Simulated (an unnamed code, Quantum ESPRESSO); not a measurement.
# Gate doping of puckered SnSe, 1 layer, part 3 of 7

Aim: where the induced charge goes and how the bands change when puckered SnSe, 1 layer is doped by a gate.

Quantum ESPRESSO 7.5; plane-wave DFT, PBE, GBRV ultrasoft pseudopotentials; geometry by the unnamed code with PAW datasets.

So far. Step 3 (Self-consistent run: neutral sheet, no gate): The run needed 19 iterations to bring the estimated error under 1e-07 Ry.

### 6. Band structure: neutral sheet, no gate

A bands run reads the converged density and follows the path given under K_POINTS.

Contents of g0.bands.in:

```
&control
  prefix = 'g0.bands'
  outdir = './out'
  pseudo_dir = './pseudo'
  calculation = 'bands'
  tefield = .true.
  dipfield = .true.
/
&system
  ibrav = 0
  nat = 4
  ntyp = 2
  ecutwfc = 40
  ecutrho = 200
  occupations = 'smearing'
  smearing = 'fd'
  degauss = 0.004
  edir = 3
  emaxpos = 0.221931
  eopreg = 0.01
  eamp = 0.0
  nbnd = 26
/
&electrons
  conv_thr = 1e-07
  mixing_beta = 0.4
  electron_maxstep = 120
  mixing_mode = 'local-TF'
/
ATOMIC_SPECIES
  Sn  118.7100  sn_pbe_v1.4.uspp.F.UPF
  Se  78.9710  se_pbe_v1.uspp.F.UPF
CELL_PARAMETERS angstrom
  4.42130445815727 0.00000000000000 0.00000000000000
  0.00000000000000 4.28063122222374 0.00000000000000
  0.00000000000000 0.00000000000000 24.79360000000000
ATOMIC_POSITIONS crystal
  Sn  0.028900785717 0.000000000000 0.444341746943
  Se  0.471098515365 0.500000000000 0.446252065996
  Se  0.971099420658 0.000000000000 0.553748175253
  Sn  0.528901278259 0.500000000000 0.555658011808
K_POINTS crystal_b
5
  0.0000000000 0.0000000000 0.0000000000 14
  0.5000000000 0.0000000000 0.0000000000 14
  0.5000000000 0.5000000000 0.0000000000 14
  0.0000000000 0.5000000000 0.0000000000 14
  0.0000000000 0.0000000000 0.0000000000 1
```

Run with:

```bash
cp -r out/g0.save out/g0.bands.save
cp out/g0.xml out/g0.bands.xml
OMP_NUM_THREADS=1 mpirun -n 4 pw.x -nk 4 -in g0.bands.in > g0.bands.out
```

Output:

```text
[banner, memory and clock lines left out]
Program PWSCF v.7.5 starts

          URL

     Presently no symmetry can be used with electric field

     Atomic positions and unit cell read from directory:
     ./out/g0.bands.save/

     G-vector sticks info

     bravais-lattice index     =            0
     lattice parameter (alat)  =       8.3551  a.u.
     unit-cell volume          =    3166.6089 (a.u.)^3
     number of atoms/cell      =            4
     number of atomic types    =            2
     number of electrons       =        40.00
     number of Kohn-Sham states=           26
     kinetic-energy cutoff     =      40.0000  Ry
     charge density cutoff     =     200.0000  Ry
     Exchange-correlation= SLA  PW   PBE  PBE
                           (   1   4   3   4   0   0   0)

     celldm(1)=   8.355055  celldm(2)=   0.000000  celldm(3)=   0.000000
     celldm(4)=   0.000000  celldm(5)=   0.000000  celldm(6)=   0.000000

     crystal axes: (cart. coord. in units of alat)
               a(1) = (   1.000000   0.000000   0.000000 )
               a(2) = (   0.000000   0.968183   0.000000 )
               a(3) = (   0.000000   0.000000   5.607757 )

     reciprocal axes: (cart. coord. in units 2 pi/alat)
               b(1) = (  1.000000  0.000000  0.000000 )
               b(2) = (  0.000000  1.032863  0.000000 )
               b(3) = (  0.000000  0.000000  0.178324 )

     PseudoPot. # 1 for Sn read from file:
     ./pseudo/sn_pbe_v1.4.uspp.F.UPF
     Pseudo is Ultrasoft + core correction, Zval = 14.0
     Generated by new atomic code, or converted to UPF format
     Using radial grid of  891 points,  6 beta functions with:
                l(1) =   0
                l(2) =   0
                l(3) =   1
                l(4) =   1
                l(5) =   2
                l(6) =   2
     Q(r) pseudized with  8 coefficients,  rinner =    1.350   1.350   1.350
                                                       1.350   1.350

     PseudoPot. # 2 for Se read from file:
     ./pseudo/se_pbe_v1.uspp.F.UPF
     Pseudo is Ultrasoft + core correction, Zval =  6.0
     Generated by new atomic code, or converted to UPF format
     Using radial grid of  877 points,  6 beta functions with:
                l(1) =   0
                l(2) =   0
                l(3) =   1
                l(4) =   1
                l(5) =   2
                l(6) =   2
     Q(r) pseudized with  8 coefficients,  rinner =    1.300   1.300   1.300
                                                       1.300   1.300

     atomic species   valence    mass     pseudopotential
     Sn               14.00   118.71000     Sn( 1.00)
     Se                6.00    78.97100     Se( 1.00)

     No symmetry found

   Cartesian axes

     site n.     atom                  positions (alat units)
         1        Sn     tau(   1) = (   0.0289008   0.0000000   2.4917604  )
         2        Se     tau(   2) = (   0.4710985   0.4840914   2.5024730  )
         3        Se     tau(   3) = (   0.9710994   0.0000000   3.1052851  )
         4        Sn     tau(   4) = (   0.5289013   0.4840914   3.1159950  )

     number of k points=    57  Fermi-Dirac smearing, width (Ry)=  0.0040
                       cart. coord. in units 2pi/alat
        k(    1) = (   0.0000000   0.0000000   0.0000000), wk =   0.0350877
        k(    2) = (   0.0357143   0.0000000   0.0000000), wk =   0.0350877
        k(    3) = (   0.0714286   0.0000000   0.0000000), wk =   0.0350877
        k(    4) = (   0.1071429   0.0000000   0.0000000), wk =   0.0350877
        k(    5) = (   0.1428571   0.0000000   0.0000000), wk =   0.0350877
        k(    6) = (   0.1785714   0.0000000   0.0000000), wk =   0.0350877
        k(    7) = (   0.2142857   0.0000000   0.0000000), wk =   0.0350877
        k(    8) = (   0.2500000   0.0000000   0.0000000), wk =   0.0350877
        k(    9) = (   0.2857143   0.0000000   0.0000000), wk =   0.0350877
        k(   10) = (   0.3214286   0.0000000   0.0000000), wk =   0.0350877
        k(   11) = (   0.3571429   0.0000000   0.0000000), wk =   0.0350877
        k(   12) = (   0.3928571   0.0000000   0.0000000), wk =   0.0350877
        k(   13) = (   0.4285714   0.0000000   0.0000000), wk =   0.0350877
        k(   14) = (   0.4642857   0.0000000   0.0000000), wk =   0.0350877
        k(   15) = (   0.5000000   0.0000000   0.0000000), wk =   0.0350877
        k(   16) = (   0.5000000   0.0368880   0.0000000), wk =   0.0350877
        k(   17) = (   0.5000000   0.0737759   0.0000000), wk =   0.0350877
        k(   18) = (   0.5000000   0.1106639   0.0000000), wk =   0.0350877
        k(   19) = (   0.5000000   0.1475518   0.0000000), wk =   0.0350877
        k(   20) = (   0.5000000   0.1844398   0.0000000), wk =   0.0350877
        k(   21) = (   0.5000000   0.2213277   0.0000000), wk =   0.0350877
        k(   22) = (   0.5000000   0.2582157   0.0000000), wk =   0.0350877
        k(   23) = (   0.5000000   0.2951036   0.0000000), wk =   0.0350877
        k(   24) = (   0.5000000   0.3319916   0.0000000), wk =   0.0350877
        k(   25) = (   0.5000000   0.3688795   0.0000000), wk =   0.0350877
        k(   26) = (   0.5000000   0.4057675   0.0000000), wk =   0.0350877
        k(   27) = (   0.5000000   0.4426555   0.0000000), wk =   0.0350877
        k(   28) = (   0.5000000   0.4795434   0.0000000), wk =   0.0350877
        k(   29) = (   0.5000000   0.5164314   0.0000000), wk =   0.0350877
        k(   30) = (   0.4642857   0.5164314   0.0000000), wk =   0.0350877
        k(   31) = (   0.4285714   0.5164314   0.0000000), wk =   0.0350877
        k(   32) = (   0.3928571   0.5164314   0.0000000), wk =   0.0350877
        k(   33) = (   0.3571429   0.5164314   0.0000000), wk =   0.0350877
        k(   34) = (   0.3214286   0.5164314   0.0000000), wk =   0.0350877
        k(   35) = (   0.2857143   0.5164314   0.0000000), wk =   0.0350877
        k(   36) = (   0.2500000   0.5164314   0.0000000), wk =   0.0350877
        k(   37) = (   0.2142857   0.5164314   0.0000000), wk =   0.0350877
        k(   38) = (   0.1785714   0.5164314   0.0000000), wk =   0.0350877
        k(   39) = (   0.1428571   0.5164314   0.0000000), wk =   0.0350877
        k(   40) = (   0.1071429   0.5164314   0.0000000), wk =   0.0350877
        k(   41) = (   0.0714286   0.5164314   0.0000000), wk =   0.0350877
        k(   42) = (   0.0357143   0.5164314   0.0000000), wk =   0.0350877
        k(   43) = (   0.0000000   0.5164314   0.0000000), wk =   0.0350877
        k(   44) = (   0.0000000   0.4795434   0.0000000), wk =   0.0350877
        k(   45) = (   0.0000000   0.4426555   0.0000000), wk =   0.0350877
[...]
k = 0.3929 0.5164 0.0000 ( 13528 PWs)   bands (ev):

   -22.8815 -22.8812 -22.8546 -22.8542 -22.8408 -22.8406 -22.8282 -22.8281
   -22.8169 -22.8166 -13.9003 -13.9001  -8.0357  -8.0354  -5.8988  -5.8987
    -4.6701  -4.6701  -3.3107  -3.3106   1.5249   1.5251   2.8881   2.8882
     3.3854   3.3854

          k = 0.3571 0.5164 0.0000 ( 13532 PWs)   bands (ev):

   -22.8807 -22.8804 -22.8548 -22.8545 -22.8410 -22.8408 -22.8282 -22.8282
   -22.8170 -22.8168 -13.9193 -13.9192  -8.1241  -8.1238  -5.7494  -5.7494
    -4.5216  -4.5215  -3.2982  -3.2981   1.4336   1.4338   2.6507   2.6508
     3.4720   3.4720

          k = 0.3214 0.5164 0.0000 ( 13524 PWs)   bands (ev):

   -22.8797 -22.8794 -22.8552 -22.8548 -22.8414 -22.8411 -22.8283 -22.8282
   -22.8172 -22.8169 -13.9419 -13.9417  -8.2194  -8.2190  -5.5695  -5.5694
    -4.3549  -4.3548  -3.2671  -3.2670   1.3126   1.3128   2.3678   2.3680
     3.4640   3.4642

          k = 0.2857 0.5164 0.0000 ( 13544 PWs)   bands (ev):

   -22.8786 -22.8782 -22.8556 -22.8552 -22.8417 -22.8415 -22.8284 -22.8282
   -22.8173 -22.8171 -13.9667 -13.9665  -8.3151  -8.3147  -5.3631  -5.3630
    -4.1903  -4.1903  -3.2022  -3.2020   1.1502   1.1503   2.0763   2.0764
     3.2001   3.2003

          k = 0.2500 0.5164 0.0000 ( 13568 PWs)   bands (ev):

   -22.8774 -22.8771 -22.8561 -22.8557 -22.8421 -22.8418 -22.8284 -22.8282
   -22.8176 -22.8173 -13.9924 -13.9922  -8.4066  -8.4062  -5.1346  -5.1345
    -4.0511  -4.0511  -3.0854  -3.0852   0.9291   0.9291   1.8186   1.8186
     2.8640   2.8643

          k = 0.2143 0.5164 0.0000 ( 13568 PWs)   bands (ev):

   -22.8762 -22.8759 -22.8566 -22.8562 -22.8424 -22.8422 -22.8283 -22.8281
   -22.8178 -22.8175 -14.0178 -14.0176  -8.4905  -8.4902  -4.8894  -4.8893
    -3.9507  -3.9507  -2.9088  -2.9086   0.6457   0.6457   1.6209   1.6209
     2.4950   2.4952

          k = 0.1786 0.5164 0.0000 ( 13554 PWs)   bands (ev):

   -22.8751 -22.8747 -22.8572 -22.8568 -22.8428 -22.8425 -22.8283 -22.8280
   -22.8180 -22.8177 -14.0415 -14.0413  -8.5646  -8.5642  -4.6361  -4.6360
    -3.8822  -3.8821  -2.6858  -2.6856   0.3271   0.3273   1.4769   1.4770
     2.1076   2.1078

          k = 0.1429 0.5164 0.0000 ( 13570 PWs)   bands (ev):

   -22.8740 -22.8736 -22.8577 -22.8573 -22.8431 -22.8428 -22.8282 -22.8279
   -22.8182 -22.8178 -14.0625 -14.0623  -8.6270  -8.6266  -4.3921  -4.3920
    -3.8223  -3.8222  -2.4469  -2.4467   0.0176   0.0177   1.3607   1.3608
     1.7231   1.7233

          k = 0.1071 0.5164 0.0000 ( 13574 PWs)   bands (ev):

   -22.8731 -22.8728 -22.8581 -22.8577 -22.8434 -22.8430 -22.8281 -22.8278
   -22.8184 -22.8180 -14.0799 -14.0797  -8.6765  -8.6762  -4.1928  -4.1927
    -3.7356  -3.7355  -2.2343  -2.2340  -0.2315  -0.2313   1.1901   1.1902
     1.4254   1.4256

          k = 0.0714 0.5164 0.0000 ( 13574 PWs)   bands (ev):

   -22.8724 -22.8721 -22.8585 -22.8581 -22.8436 -22.8432 -22.8280 -22.8277
   -22.8185 -22.8181 -14.0929 -14.0927  -8.7125  -8.7121  -4.0770  -4.0769
    -3.5967  -3.5965  -2.0984  -2.0981  -0.3620  -0.3619   0.8738   0.8741
     1.3198   1.3200

          k = 0.0357 0.5164 0.0000 ( 13560 PWs)   bands (ev):

   -22.8720 -22.8717 -22.8587 -22.8583 -22.8437 -22.8433 -22.8280 -22.8276
   -22.8186 -22.8182 -14.1009 -14.1007  -8.7343  -8.7339  -4.0300  -4.0300
    -3.4535  -3.4533  -2.0591  -2.0588  -0.3543  -0.3541   0.5761   0.5764
     1.2811   1.2813

          k = 0.0000 0.5164 0.0000 ( 13544 PWs)   bands (ev):

   -22.8719 -22.8715 -22.8588 -22.8584 -22.8437 -22.8434 -22.8280 -22.8276
   -22.8186 -22.8182 -14.1036 -14.1034  -8.7415  -8.7412  -4.0181  -4.0181
    -3.3918  -3.3916  -2.0617  -2.0615  -0.3119  -0.3117   0.4407   0.4410
     1.2697   1.2699

          k = 0.0000 0.4795 0.0000 ( 13538 PWs)   bands (ev):

   -22.8719 -22.8713 -22.8591 -22.8583 -22.8449 -22.8423 -22.8284 -22.8271
   -22.8192 -22.8177 -14.1751 -14.0397  -8.7937  -8.6593  -4.1383  -3.9187
    -3.4964  -3.3002  -2.2321  -1.8976  -0.5106  -0.0639   0.3629   0.5711
     1.0752   1.4761

          k = 0.0000 0.4427 0.0000 ( 13540 PWs)   bands (ev):

   -22.8717 -22.8709 -22.8597 -22.8583 -22.8463 -22.8411 -22.8290 -22.8264
   -22.8201 -22.8171 -14.2524 -13.9852  -8.8151  -8.5498  -4.2669  -3.8641
    -3.5965  -3.2315  -2.3786  -1.7889  -0.6166   0.2083   0.3436   0.7407
     0.9046   1.6890

          k = 0.0000 0.4058 0.0000 ( 13540 PWs)   bands (ev):

   -22.8714 -22.8704 -22.8604 -22.8585 -22.8477 -22.8401 -22.8294 -22.8256
   -22.8210 -22.8166 -14.3331 -13.9412  -8.8055  -8.4158  -4.3962  -3.8899
    -3.6649  -3.1902  -2.4796  -1.7897  -0.5799   0.3858   0.4703   0.7455
     0.9800   1.9028

          k = 0.0000 0.3689 0.0000 ( 13560 PWs)   bands (ev):

   -22.8709 -22.8697 -22.8613 -22.8589 -22.8492 -22.8391 -22.8298 -22.8248
   -22.8219 -22.8162 -14.4149 -13.9079  -8.7661  -8.2611  -4.5209  -3.9846
    -3.7180  -3.1768  -2.5235  -1.8972  -0.4067   0.4882   0.5071   0.8605
     1.2282   2.1099

          k = 0.0000 0.3320 0.0000 ( 13536 PWs)   bands (ev):

   -22.8703 -22.8691 -22.8622 -22.8595 -22.8506 -22.8383 -22.8301 -22.8240
   -22.8228 -22.8159 -14.4956 -13.8848  -8.6996  -8.0899  -4.6373  -4.1010
    -3.7947  -3.1880  -2.5149  -2.0625  -0.1488   0.3917   0.6451   1.1388
     1.5094   2.2980

          k = 0.0000 0.2951 0.0000 ( 13552 PWs)   bands (ev):

   -22.8697 -22.8686 -22.8630 -22.8602 -22.8520 -22.8376 -22.8304 -22.8237
   -22.8232 -22.8156 -14.5730 -13.8709  -8.6099  -7.9073  -4.7425  -4.2178
    -3.8970  -3.2178  -2.4717  -2.2504   0.1555   0.2794   0.8471   1.4165
     1.8149   2.4455

          k = 0.0000 0.2582 0.0000 ( 13542 PWs)   bands (ev):

   -22.8689 -22.8686 -22.8633 -22.8611 -22.8533 -22.8370 -22.8306 -22.8246
   -22.8224 -22.8154 -14.6453 -13.8646  -8.5025  -7.7190  -4.8338  -4.3271
    -4.0129  -3.2595  -2.4439  -2.4129   0.1832   0.4862   1.0824   1.6632
     2.1363   2.5194

          k = 0.0000 0.2213 0.0000 ( 13532 PWs)   bands (ev):

   -22.8693 -22.8681 -22.8630 -22.8620 -22.8545 -22.8365 -22.8307 -22.8254
   -22.8216 -22.8153 -14.7110 -13.8640  -8.3837  -7.5314  -4.9094  -4.4247
    -4.1318  -3.3064  -2.6347  -2.3524   0.1046   0.8313   1.3368   1.8485
     2.4627   2.5096

          k = 0.0000 0.1844 0.0000 ( 13544 PWs)   bands (ev):

   -22.8703 -22.8674 -22.8629 -22.8624 -22.8555 -22.8361 -22.8307 -22.8261
   -22.8208 -22.8152 -14.7687 -13.8673  -8.2610  -7.3520  -4.9675  -4.5080
    -4.2463  -3.3529  -2.8174  -2.2984   0.0434   1.1810   1.5935   1.9370
     2.4573   2.7808

          k = 0.0000 0.1476 0.0000 ( 13542 PWs)   bands (ev):

   -22.8713 -22.8667 -22.8637 -22.8617 -22.8564 -22.8358 -22.8308 -22.8267
   -22.8202 -22.8151 -14.8173 -13.8727  -8.1429  -7.1892  -5.0075  -4.5749
    -4.3515  -3.3942  -2.9870  -2.2548  -0.0021   1.5235   1.8325   1.9198
     2.4017   2.8989

          k = 0.0000 0.1107 0.0000 ( 13553 PWs)   bands (ev):

   -22.8723 -22.8661 -22.8644 -22.8609 -22.8572 -22.8355 -22.8307 -22.8272
   -22.8197 -22.8151 -14.8560 -13.8786  -8.0381  -7.0514  -5.0305  -4.6239
    -4.4432  -3.4260  -3.1378  -2.2227  -0.0340   1.8377   1.8383   2.0306
     2.3684   2.8418

          k = 0.0000 0.0738 0.0000 ( 13561 PWs)   bands (ev):

   -22.8730 -22.8657 -22.8650 -22.8602 -22.8578 -22.8354 -22.8307 -22.8276
   -22.8193 -22.8150 -14.8840 -13.8837  -7.9553  -6.9466  -5.0399  -4.6544
    -4.5173  -3.4439  -3.2629  -2.2014  -0.0547   1.7449   2.0711   2.1705
     2.3992   2.7966

          k = 0.0000 0.0369 0.0000 ( 13561 PWs)   bands (ev):

   -22.8735 -22.8655 -22.8653 -22.8596 -22.8584 -22.8353 -22.8307 -22.8278
   -22.8190 -22.8150 -14.9010 -13.8872  -7.9021  -6.8812  -5.0414  -4.6677
    -4.5686  -3.4428  -3.3561  -2.1895  -0.0662   1.6776   2.1472   2.2627
     2.5225   2.7620

          k = 0.0000 0.0000 0.0000 ( 13571 PWs)   bands (ev):

   -22.8737 -22.8655 -22.8653 -22.8592 -22.8589 -22.8352 -22.8307 -22.8279
   -22.8189 -22.8150 -14.9067 -13.8884  -7.8838  -6.8589  -5.0410  -4.6701
    -4.5881  -3.4208  -3.4101  -2.1857  -0.0699   1.6534   2.1565   2.2928
     2.6037   2.7407

     XML data file, pseudopotentials, collected wavefunctions

[key lines of the parts left out:]
Dipole field          0.0000 Ry au,
```

Numbers from this step:

| Quantity | Value |
| --- | --- |
| valence top, on the run's zero | -1.582 eV |
| conduction bottom, on the run's zero | -0.6166 eV |
| gap by band count | 0.9655 eV |

Band numbers count within the set of bands kept for display. The electronic bands at the labelled points (eV, zero at the highest filled level of the SCF mesh; v1 is the highest filled band, c1 the lowest empty one):

```tsv
point	v4	v3	v2	v1	c1	c2	c3	c4
Γ	-2.96	-1.79	-1.78	-0.55	1.56	3.29	3.79	3.92
halfway	-2.31	-1.56	-0.83	-0.71	1.82	2.12	2.83	3.19
X	-1.70	-1.70	-0.28	-0.28	1.41	1.41	2.22	2.22
halfway	-2.36	-2.36	-1.38	-1.38	2.63	2.63	3.51	3.51
S	-3.25	-3.25	-1.68	-1.68	3.28	3.28	4.84	4.84
halfway	-2.42	-2.42	-1.45	-1.45	2.56	2.56	3.45	3.45
Y	-1.76	-1.76	-0.43	-0.43	1.32	1.32	2.07	2.07
halfway	-2.38	-1.63	-0.81	-0.78	1.82	2.12	2.71	3.30
Γ	-2.96	-1.79	-1.78	-0.55	1.56	3.29	3.79	3.92
```

Along this path the valence top lies near X and the conduction bottom near Y.

(Part 3 of 7 ends here.)

[Logs are printed without paths, hosts, clocks, repeated set-up lines and the standing remarks that a program may print on its own settings, such as how far it seeks lower states.]

[Hosts, paths, dates, database ids (printed as entryN), source tags and the programs' standing remarks are cut or masked in the printed files.]

[Maps of the electrostatic potential energy from the unnamed code leave out the sawtooth potential of an applied field or a dipole correction, so their vacuum need not be flat; planar profiles and work functions include it.]
